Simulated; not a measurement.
**Simulated STM of Cu(111)-(2x2)-H, fcc site**

Aim: Tersoff-Hamann images and vacuum spectra of Cu(111)-(2x2)-H, fcc site.

Calculated with an electronic-structure code; plane-wave DFT, PBE-D3(BJ), built-in PAW, in the first sound run; inputs show where later runs differ.

## (1) The starting structure

The cell holds 17 atoms: 16 Cu and 1 H. Cell: a = 5.105 Å, b = 5.105 Å, c = 24.022 Å, α = 90.0°, β = 90.0°, γ = 60.0°. Vacuum lies along c.

## (2) Relaxing the slab

The structure is relaxed first, because levels and dipoles at a surface follow the positions of the outer atoms.

input.yaml reads:

```yaml
crystal:
  lattice:
    - [5.1053109602, 0.0, 0.0]
    - [2.5526554801, 4.4213289857, 0.0]
    - [0.0, 0.0, 24.0215722815]
  atoms:
    - { symbol: Cu, position: [0.0, 0.0, 0.3538486116] }
    - { symbol: Cu, position: [0.0, 0.5, 0.3538486116] }
    - { symbol: Cu, position: [0.5, 0.0, 0.3538486116] }
    - { symbol: Cu, position: [0.5, 0.5, 0.3538486116] }
    - { symbol: Cu, position: [0.16666667, 0.16666667, 0.4406137262] }
    - { symbol: Cu, position: [0.16666667, 0.66666667, 0.4406137262] }
    - { symbol: Cu, position: [0.66666667, 0.16666667, 0.4406137262] }
    - { symbol: Cu, position: [0.66666667, 0.66666667, 0.4406137262] }
    - { symbol: Cu, position: [0.33333333, 0.33333333, 0.5273788408] }
    - { symbol: Cu, position: [0.33333333, 0.83333333, 0.5273788408] }
    - { symbol: Cu, position: [0.83333333, 0.33333333, 0.5273788408] }
    - { symbol: Cu, position: [0.83333333, 0.83333333, 0.5273788408] }
    - { symbol: Cu, position: [0.0, 0.0, 0.6141439554] }
    - { symbol: Cu, position: [0.0, 0.5, 0.6141439554] }
    - { symbol: Cu, position: [0.5, 0.0, 0.6141439554] }
    - { symbol: Cu, position: [0.5, 0.5, 0.6141439554] }
    - { symbol: H, position: [0.1666666667, 0.1666666667, 0.6461513884] }
kpoints:
  mp_grid: { grid: [6, 6, 1] }
hamiltonian:
  xc: pbe
  dispersion: d3bj
scf:
  occupations: { method: fermi_dirac, width: 0.1 }
  convergence: { dr2_threshold: 1.0e-08 }
efield:
  axis: 3
  dipole_correction: true
  ramp_position: 0.97
  ramp_width: 0.06
relax:
  f_tol: 0.015
  max_steps: 90
  constraints: [{ sites: [0, 1, 2, 3, 4, 5, 6, 7] }]
output:
  write_potential: true
  write_density: true
  volumetric_format: npy
```

Launch:

```bash
dft run input.yaml --threads 4 --pin off --max-ram 12288MiB --backend cpu --events-out ev --progress --plain --runs-dir out
```

Numbers of over 12 decimals in the logs are rounded to 6 here.

The log of the run:

```text
Engine: dft, x86_64-unknown-linux-gnu
Pseudopotentials: kind: paw
Pseudopotential: Cu, paw, valence charge 19, recommended cutoff 420 eV (normal), Cu.paw
Pseudopotential: H, paw, valence charge 1, recommended cutoff 420 eV (normal), H.paw
Functional definition: PBE
  parameter kappa = 0.804
  parameter beta = 0.066725
  exchange = pbe_x(kappa = kappa, mu = beta*pi^2/3)
  correlation = pbe_c(beta = beta)
Crystal: 17 atoms, lattice volume = 542.221 Å³
Basis set: ecut = 420 eV, 10659 PW (Γ), exchange–correlation on 72×72×324 points (8 copies of the dense FFT grid, shifted against one another)
Bands: 183, of which v1, the nominal top of the filled ones, is band 153 counted from 1 (152 counted from 0)
Symmetry: 6 space group operations
Space group: P3m1 (ITA 156), of the structure as read, at distance tolerance 8.2e-5 Å
k-points: 7 of 36 (time reversal used)
Non-local potential: Cu, projectors of the file, l = 0: 3, l = 1: 2, l = 2: 3, l = 3: 1
Non-local potential: H, projectors of the file, l = 0: 2, l = 1: 1
PAW form: soft (Blöchl's): semilocal exchange-correlation on the pseudo side does not see the compensation charge
PAW one-centre angular grid: Cu, 590 points (default); XC on 64 Gauss nodes
PAW one-centre angular grid: H, 110 points (default); XC on 64 Gauss nodes
Initial density: superposition of atomic densities (neutral atoms: chi_scale 0, normalization atom), corrected by the library's trained network
Initial wavefunctions: pseudopotential atomic-orbital guess
Functional: x = pbe(κ = 0.804, μ = 0.219515), c = pbe(β = 0.066725)
SCF iter   1: F=—  HF=-106022.100015 eV  |F-HF|=—  |Δ(HF+E_count)|=         —  Δρ=1.75e-3  dr2=8.77e-2  ethr=1.77e-3  p=0.030 e·Å  D=1.01e-2 V/Å  ΔV_dip=-0.24 eV  dr2_dipole=1.03e-2  V_vac-E_F(+/−)=4.46/4.70 eV  ⟨swp⟩=6.4  Hψ=5071  notcnv=0  defer=95
efield: sawtooth ramp at fractional position 0.9700 (set: `efield.ramp_position`, or a place that a band, a saddle search or an elastic batch's reference lends), width 0.0600; the density the first Hamiltonian is built on has a dipole p = 0.030 e·Å; the dipole correction subtracts the counter field D = 1.01e-2 V/Å, which shifts the + side's vacuum level by -0.24 eV against the − side's; the planar-averaged density in the ramp window peaks in size at 3.0e-5 e/Å³
preconditioner: auto → LDOS  [metal: Δε(μ)=0.029 eV  Ē_g=8.217 eV  σ=0.100 eV  W_gap=0.07  n_scr=126 (ndim 8)  ℏωp=21.2 eV  f_vac=0.609  D(μ)=6.33/eV (n_scr^D=28)  β→1.0]
SCF iter   2: F=—  HF=-106022.123912 eV  |F-HF|=—  |Δ(HF+E_count)|=   2.39e-2  Δρ=2.80e-3  dr2=4.50e-2  ethr=2.87e-5  p=0.008 e·Å  D=2.52e-3 V/Å  ΔV_dip=-0.06 eV  dr2_dipole=1.47e-4  V_vac-E_F(+/−)=4.71/4.77 eV  ⟨swp⟩=3.1  Hψ=3007  notcnv=0  defer=117
SCF iter   3: F=—  HF=-106022.116702 eV  |F-HF|=—  |Δ(HF+E_count)|=   7.21e-3  Δρ=1.39e-3  dr2=6.45e-3  ethr=1.47e-5  p=0.010 e·Å  D=3.48e-3 V/Å  ΔV_dip=-0.08 eV  dr2_dipole=9.95e-5  V_vac-E_F(+/−)=4.67/4.75 eV  ⟨swp⟩=2.0  Hψ=1862  notcnv=0  defer=117
SCF iter   4: F=—  HF=-106022.115716 eV  |F-HF|=—  |Δ(HF+E_count)|=   9.87e-4  Δρ=6.90e-4  dr2=2.87e-3  ethr=2.11e-6  p=0.010 e·Å  D=3.47e-3 V/Å  ΔV_dip=-0.08 eV  dr2_dipole=1.93e-6  V_vac-E_F(+/−)=4.68/4.76 eV  ⟨swp⟩=3.0  Hψ=2246  notcnv=0  defer=117
SCF iter   5: F=—  HF=-106022.115521 eV  |F-HF|=—  |Δ(HF+E_count)|=   1.94e-4  Δρ=3.34e-4  dr2=7.37e-4  ethr=9.40e-7  p=0.009 e·Å  D=3.16e-3 V/Å  ΔV_dip=-0.08 eV  dr2_dipole=6.98e-6  V_vac-E_F(+/−)=4.70/4.77 eV  ⟨swp⟩=1.7  Hψ=1528  notcnv=0  defer=117
SCF iter   6: F=—  HF=-106022.115549 eV  |F-HF|=—  |Δ(HF+E_count)|=   2.72e-5  Δρ=1.69e-4  dr2=1.52e-4  ethr=2.42e-7  p=0.009 e·Å  D=3.07e-3 V/Å  ΔV_dip=-0.07 eV  dr2_dipole=1.14e-5  V_vac-E_F(+/−)=4.71/4.78 eV  ⟨swp⟩=2.1  Hψ=1652  notcnv=0  defer=117
SCF iter   7: F=—  HF=-106022.115495 eV  |F-HF|=—  |Δ(HF+E_count)|=   5.33e-5  Δρ=4.30e-5  dr2=1.98e-5  ethr=4.98e-8  p=0.009 e·Å  D=3.05e-3 V/Å  ΔV_dip=-0.07 eV  dr2_dipole=5.27e-6  V_vac-E_F(+/−)=4.71/4.78 eV  ⟨swp⟩=2.0  Hψ=1731  notcnv=0  defer=117
SCF iter   8: F=—  HF=-106022.115683 eV  |F-HF|=—  |Δ(HF+E_count)|=   1.88e-4  Δρ=2.94e-5  dr2=3.88e-6  ethr=6.48e-9  p=0.009 e·Å  D=3.16e-3 V/Å  ΔV_dip=-0.08 eV  dr2_dipole=1.51e-8  V_vac-E_F(+/−)=4.71/4.79 eV  ⟨swp⟩=2.0  Hψ=1861  notcnv=0  defer=117
SCF iter   9: F=—  HF=-106022.115684 eV  |F-HF|=—  |Δ(HF+E_count)|=   5.46e-7  Δρ=7.43e-6  dr2=3.79e-7  ethr=1.27e-9  p=0.010 e·Å  D=3.17e-3 V/Å  ΔV_dip=-0.08 eV  dr2_dipole=1.62e-8  V_vac-E_F(+/−)=4.71/4.79 eV  ⟨swp⟩=2.0  Hψ=1756  notcnv=0  defer=117
SCF iter  10: F=—  HF=-106022.115684 eV  |F-HF|=—  |Δ(HF+E_count)|=   5.81e-7  Δρ=6.02e-6  dr2=2.46e-7  ethr=1.24e-10  p=0.010 e·Å  D=3.19e-3 V/Å  ΔV_dip=-0.08 eV  dr2_dipole=8.62e-9  V_vac-E_F(+/−)=4.71/4.79 eV  ⟨swp⟩=2.4  Hψ=1851  notcnv=0  defer=117
SCF iter  11: F=—  HF=-106022.115684 eV  |F-HF|=—  |Δ(HF+E_count)|=   2.15e-7  Δρ=2.99e-6  dr2=5.33e-8  ethr=8.06e-11  p=0.010 e·Å  D=3.20e-3 V/Å  ΔV_dip=-0.08 eV  dr2_dipole=7.08e-11  V_vac-E_F(+/−)=4.71/4.79 eV  ⟨swp⟩=2.0  Hψ=1664  notcnv=0  defer=117
SCF iter  12: F=-106022.115685 eV  HF=-106022.115685 eV  |F-HF|=8.72e-8  |Δ(HF+E_count)|=   3.54e-8  Δρ=7.05e-7  dr2=3.51e-9  ethr=3.28e-12  p=0.010 e·Å  D=3.21e-3 V/Å  ΔV_dip=-0.08 eV  dr2_dipole=1.56e-11  V_vac-E_F(+/−)=4.71/4.79 eV  ⟨swp⟩=7.6  Hψ=8931  notcnv=0
SCF 1 converged in 12 iterations: F = -106022.115685 eV  dr2 = 3.51e-9
  greatest PAW one-centre occupation: 1.000 electrons in one spin orbital (limit 2), on the Cu atom at site 15 (counted from 0), in its partial waves of l = 0
relax step   1: F+E_penalty+E_count = -106022.11568461 eV  Δ(F+E_penalty+E_count) = +0.000e0 eV  max|allowed force component| = 5.753e-1 eV/Å  Δτ_max = 0.0000 Å  (12 SCF iters, accepted)
Initial density: handed on by an earlier stage of this run
Initial wavefunctions: those handed on with the density
iter 1 solved again at ethr=1.19e-5 eV; its pass at ethr=3.10e-3 eV (dr2=3.62e-2 eV) is discarded
SCF iter   1: F=—  HF=-106022.188331 eV  |F-HF|=—  |Δ(HF+E_count)|=         —  Δρ=3.25e-3  dr2=3.18e-2  ethr=1.19e-5  p=0.010 e·Å  D=3.21e-3 V/Å  ΔV_dip=-0.08 eV  dr2_dipole=4.85e-4  V_vac-E_F(+/−)=4.72/4.79 eV  ⟨swp⟩=2.7  Hψ=4175  notcnv=0  defer=114
[...]
preconditioner: auto → LDOS  [metal: Δε(μ)=0.054 eV  Ē_g=8.402 eV  σ=0.100 eV  W_gap=0.13  n_scr=126 (ndim 8)  ℏωp=21.2 eV  f_vac=0.611  D(μ)=5.84/eV (n_scr^D=10)  β→1.0]
SCF iter   2: F=—  HF=-106022.209632 eV  |F-HF|=—  |Δ(HF+E_count)|=   8.65e-4  Δρ=4.09e-4  dr2=1.30e-3  ethr=7.27e-7  p=0.008 e·Å  D=2.52e-3 V/Å  ΔV_dip=-0.06 eV  dr2_dipole=2.40e-4  V_vac-E_F(+/−)=4.74/4.80 eV  ⟨swp⟩=2.9  Hψ=2487  notcnv=0  defer=114
SCF iter   3: F=—  HF=-106022.209566 eV  |F-HF|=—  |Δ(HF+E_count)|=   6.63e-5  Δρ=5.11e-4  dr2=8.48e-4  ethr=4.26e-7  p=0.006 e·Å  D=1.95e-3 V/Å  ΔV_dip=-0.05 eV  dr2_dipole=9.59e-6  V_vac-E_F(+/−)=4.75/4.80 eV  ⟨swp⟩=2.1  Hψ=2153  notcnv=0  defer=114
SCF iter   4: F=—  HF=-106022.209402 eV  |F-HF|=—  |Δ(HF+E_count)|=   1.64e-4  Δρ=5.41e-5  dr2=1.34e-5  ethr=2.78e-7  p=0.006 e·Å  D=2.08e-3 V/Å  ΔV_dip=-0.05 eV  dr2_dipole=1.91e-8  V_vac-E_F(+/−)=4.75/4.80 eV  ⟨swp⟩=2.0  Hψ=1760  notcnv=0  defer=114
SCF iter   5: F=—  HF=-106022.209532 eV  |F-HF|=—  |Δ(HF+E_count)|=   1.30e-4  Δρ=5.17e-5  dr2=9.10e-6  ethr=4.39e-9  p=0.006 e·Å  D=2.11e-3 V/Å  ΔV_dip=-0.05 eV  dr2_dipole=3.01e-7  V_vac-E_F(+/−)=4.75/4.80 eV  ⟨swp⟩=3.0  Hψ=2845  notcnv=0  defer=114
SCF iter   6: F=—  HF=-106022.209531 eV  |F-HF|=—  |Δ(HF+E_count)|=   2.04e-7  Δρ=1.61e-5  dr2=1.53e-6  ethr=2.98e-9  p=0.006 e·Å  D=2.11e-3 V/Å  ΔV_dip=-0.05 eV  dr2_dipole=1.55e-7  V_vac-E_F(+/−)=4.75/4.80 eV  ⟨swp⟩=2.0  Hψ=1714  notcnv=0  defer=114
SCF iter   7: F=—  HF=-106022.209532 eV  |F-HF|=—  |Δ(HF+E_count)|=   9.01e-7  Δρ=8.63e-6  dr2=3.06e-7  ethr=5.01e-10  p=0.006 e·Å  D=2.12e-3 V/Å  ΔV_dip=-0.05 eV  dr2_dipole=1.01e-8  V_vac-E_F(+/−)=4.75/4.80 eV  ⟨swp⟩=2.0  Hψ=1922  notcnv=0  defer=114
SCF iter   8: F=—  HF=-106022.209533 eV  |F-HF|=—  |Δ(HF+E_count)|=   2.71e-7  Δρ=5.07e-6  dr2=9.23e-8  ethr=1.00e-10  p=0.006 e·Å  D=2.12e-3 V/Å  ΔV_dip=-0.05 eV  dr2_dipole=5.77e-13  V_vac-E_F(+/−)=4.75/4.80 eV  ⟨swp⟩=2.1  Hψ=1822  notcnv=0  defer=114
SCF iter   9: F=—  HF=-106022.209533 eV  |F-HF|=—  |Δ(HF+E_count)|=   7.26e-8  Δρ=1.78e-6  dr2=1.30e-8  ethr=3.03e-11  p=0.006 e·Å  D=2.12e-3 V/Å  ΔV_dip=-0.05 eV  dr2_dipole=3.01e-10  V_vac-E_F(+/−)=4.75/4.80 eV  ⟨swp⟩=2.1  Hψ=1795  notcnv=0  defer=114
SCF iter  10: F=-106022.209533 eV  HF=-106022.209533 eV  |F-HF|=3.38e-8  |Δ(HF+E_count)|=   3.47e-8  Δρ=8.46e-7  dr2=2.43e-9  ethr=3.28e-12  p=0.006 e·Å  D=2.12e-3 V/Å  ΔV_dip=-0.05 eV  dr2_dipole=2.06e-11  V_vac-E_F(+/−)=4.75/4.80 eV  ⟨swp⟩=8.6  Hψ=7910  notcnv=0
SCF 4 converged in 10 iterations: F = -106022.209533 eV  dr2 = 2.43e-9
relax step   4: F+E_penalty+E_count = -106022.20953268 eV  Δ(F+E_penalty+E_count) = -3.723e-4 eV  max|allowed force component| = 1.038e-2 eV/Å  Δτ_max = 0.0118 Å  (10 SCF iters, accepted)
NSCF: frozen V_eff on 7 k-points
the band table was solved once a step of the walk had ended and its energy, with any forces and stress, was formed, with the checks that follow a solve (6111 applications of the Hamiltonian). They found nothing against the state; the energy, forces and stress were not computed again (output.eigenvalues in the input reference)
WARN: The input density's exchange-correlation potential varies sharply where the density is thin. Do not read a vacuum level from v_tot or v_xc, or from such a field of the output density. On a cell that repeats whose density bears no net charge and no dipole along the vacuum's axis use v_es (v_loc + v_h of the components); under efield.dipole_correction with no amplitude use v_es + v_field, which holds any external [...]
SCF converged after 10 iterations
Free energy (F): -106022.209533 eV
Harris-Foulkes:  -106022.209533 eV  (|F-HF|=3.38e-8)
Internal energy: -106022.019222 eV  (E = F + TS)
E sigma→0 (E₀):  -106022.114377 eV
Entropy (-TS):   -0.190311 eV (-11.195 meV/atom)
Fermi energy:    2.823286 eV
Dipole field:    D = 0.002120 V/Å  (p = 0.006352 e·Å, saw-weighted, corrected)
Work function:   Φ+ = 4.7471 eV   Φ− = 4.7981 eV
Levels:          The Fermi level and band energies are counted from a zero that moves with the ramp; work functions are not
--- Per-component energies (eV) ---
  E_band       = -9969.439048
  E_kinetic    = 4809.854125
  E_local      = -724468.242602  (includes V_loc(G=0)·N_el)
  E_nonlocal   = 6251.035867
  E_hartree    = 356270.383212
  E_xc         = -1435.585900
  E_vxc        = -1851.957099  (∫ρ·V_xc dr)
  E_paw        = -26617.932720  (= ΣΔE_a)
  E_vpaw       = -7251.176239  (= ΣTr[D̂ρ^β])
  E_aug_tail   = 0.003386  (compensation charges beyond the density's cutoff)
  E_efield     = 0.000007  (sawtooth field / dipole correction)
  E_vefield    = 0.260609  (∫n·V_field dr)
  E_ewald      = 279175.526483
  E_disp       = -7.061080  (pairwise vdW)
  E_smearing   = -0.190311  (= −TS)
  E_closure    = -0.000000  (closes the sum)
  Σ components = -106022.209533   (vs F -106022.209533, Δ=0.00e0)
--- Forces (eV/Å), atoms counted from 1 ---
  atom   1  Cu    -0.00277983    -0.00160493     0.14279891
  atom   2  Cu     0.00000000     0.00320987     0.14279891
  atom   3  Cu     0.00277983    -0.00160493     0.14279891
  atom   4  Cu     0.00000000    -0.00000000     0.16024137
  atom   5  Cu    -0.00000000    -0.00000000    -0.13528201
  atom   6  Cu    -0.08004747     0.04621543    -0.13895891
  atom   7  Cu    -0.00000000    -0.09243085    -0.13895891
  atom   8  Cu     0.08004747     0.04621543    -0.13895891
  atom   9  Cu     0.00361761     0.00208863    -0.00390834
  atom  10  Cu     0.00000000    -0.00417725    -0.00390834
  atom  11  Cu    -0.00361761     0.00208863    -0.00390834
  atom  12  Cu    -0.00000000    -0.00000000    -0.01038103
  atom  13  Cu    -0.00343949    -0.00198579    -0.00681816
  atom  14  Cu     0.00000000     0.00397158    -0.00681816
  atom  15  Cu     0.00343949    -0.00198579    -0.00681816
  atom  16  Cu     0.00000000     0.00000000     0.00112489
  atom  17  H      0.00000000    -0.00000000     0.00498861
  max |Σ_I F_I| component: 3.23e-5 eV/Å
--- Band table (eV; the first three rows and the last of 7) ---
  k-point 0: bands = [... 149 lower, 2.5049, 2.5049, 2.5426, 3.1811, 3.5389, 3.5389, 3.8250, 4.1033, ... 26 higher]
  k-point 1: bands = [... 149 lower, 2.1134, 2.4612, 2.5808, 2.7837, 3.2170, 3.2662, 3.4545, 4.0795, ... 26 higher]
  k-point 2: bands = [... 149 lower, 2.0447, 2.5144, 2.6334, 2.6654, 3.1211, 3.2143, 3.8891, 4.4122, ... 26 higher]
  k-point 6: bands = [... 149 lower, 1.1902, 1.8371, 2.1287, 2.1374, 3.5017, 4.2158, 4.2216, 5.7165, ... 26 higher]
--- Relaxed structure (4 steps of the walk, 4 accepted, 0 SCFs on fresh bases) ---
  F+E_penalty+E_count = -106022.20953268 eV   max|allowed force component| = 1.038e-2 eV/Å
  atoms:
    - { symbol: Cu, position: [-1.7959490104491818e-17, -1.795949010449182e-17, 0.3538486116] }
    - { symbol: Cu, position: [-2.7755575615628914e-17, 0.500000, 0.3538486116] }
    - { symbol: Cu, position: [0.500000, -1.795949010449182e-17, 0.3538486116] }
    - { symbol: Cu, position: [0.500000, 0.500000, 0.3538486116] }
    - { symbol: Cu, position: [0.166667, 0.166667, 0.4406137262] }
    - { symbol: Cu, position: [0.166667, 0.666667, 0.4406137262] }
    - { symbol: Cu, position: [0.666667, 0.166667, 0.4406137262] }
    - { symbol: Cu, position: [0.666667, 0.666667, 0.4406137262] }
    - { symbol: Cu, position: [0.333303, 0.333303, 0.524524] }
    - { symbol: Cu, position: [0.333303, 0.833395, 0.524524] }
    - { symbol: Cu, position: [0.833395, 0.333303, 0.524524] }
    - { symbol: Cu, position: [0.833333, 0.833333, 0.527541] }
    - { symbol: Cu, position: [0.000192812, 0.000192812, 0.611780] }
    - { symbol: Cu, position: [0.000192812, 0.499614, 0.611780] }
    - { symbol: Cu, position: [0.499614, 0.000192812, 0.611780] }
    - { symbol: Cu, position: [0.500000, 0.500000, 0.608445] }
    - { symbol: H, position: [0.166667, 0.166667, 0.649852] }
```

It took 61 s on 4 threads of Intel Xeon Platinum 8375C at 2.90GHz (Ice Lake), shared host; peak memory 2.4 GiB; 3.9 min of CPU time.

Step by step:

| step | energy less that of the first step (eV) | largest force component (eV/Å) |
| --- | --- | --- |
| 1 | 0.0000 | 0.5753 |
| 2 | -0.0603 | 0.3367 |
| 3 | -0.0935 | 0.0296 |
| 4 | -0.0938 | 0.0104 |

The run keeps the 6 symmetry operations that it works with, so distortions that break them were not tested.

The atoms that moved most (Å):

| atom | dx | dy | dz | length |
| --- | --- | --- | --- | --- |
| Cu16 | 0.000 | 0.000 | -0.137 | 0.137 |
| H17 | 0.000 | 0.000 | 0.089 | 0.089 |
| Cu11 | 0.000 | 0.000 | -0.069 | 0.069 |
| Cu10 | 0.000 | 0.000 | -0.069 | 0.069 |
| Cu9 | 0.000 | 0.000 | -0.069 | 0.069 |
| Cu14 | 0.000 | -0.002 | -0.057 | 0.057 |
| Cu15 | -0.001 | 0.001 | -0.057 | 0.057 |
| Cu13 | 0.001 | 0.001 | -0.057 | 0.057 |

The relaxed structure:

```cif
data_structure
_symmetry_space_group_name_H-M 'P 1'
_symmetry_Int_Tables_number 1
_cell_length_a 5.1053
_cell_length_b 5.1053
_cell_length_c 24.0216
_cell_angle_alpha 90.000
_cell_angle_beta 90.000
_cell_angle_gamma 60.000
_cell_volume 542.22
loop_
_atom_site_label
_atom_site_type_symbol
_atom_site_fract_x
_atom_site_fract_y
_atom_site_fract_z
_atom_site_occupancy
Cu1 Cu 0.00000 0.00000 0.35385 1
Cu2 Cu 0.00000 0.50000 0.35385 1
Cu3 Cu 0.50000 0.00000 0.35385 1
Cu4 Cu 0.50000 0.50000 0.35385 1
Cu5 Cu 0.16667 0.16667 0.44061 1
Cu6 Cu 0.16667 0.66667 0.44061 1
Cu7 Cu 0.66667 0.16667 0.44061 1
Cu8 Cu 0.66667 0.66667 0.44061 1
Cu9 Cu 0.33330 0.33330 0.52452 1
Cu10 Cu 0.33330 0.83339 0.52452 1
Cu11 Cu 0.83339 0.33330 0.52452 1
Cu12 Cu 0.83333 0.83333 0.52754 1
Cu13 Cu 0.00019 0.00019 0.61178 1
Cu14 Cu 0.00019 0.49961 0.61178 1
Cu15 Cu 0.49961 0.00019 0.61178 1
Cu16 Cu 0.50000 0.50000 0.60845 1
H17 H 0.16667 0.16667 0.64985 1
```

This step gave:

| Quantity | Value |
| --- | --- |
| energy at zero smearing | -106022.1144 eV |
| work function, upper face | 4.747 eV |
| work function, lower face | 4.798 eV |
| dipole along the normal | 0.006352 e·Å |
| step between the vacuum levels | -0.05094 eV |

The relaxation took 4 steps and lowered the energy by 0.094 eV; the largest force on the free atoms ends at 0.010 eV/Å.

The work function of the upper face is 4.75 eV.

[end of part 1 of 3]

[Logs are printed without paths, hosts, clocks, repeated set-up lines and the standing remarks that a program may print on its own settings, such as how far it seeks lower states.]

[Hosts, paths, dates, database ids (printed as entryN), source tags and the programs' standing remarks are cut or masked in the printed files.]
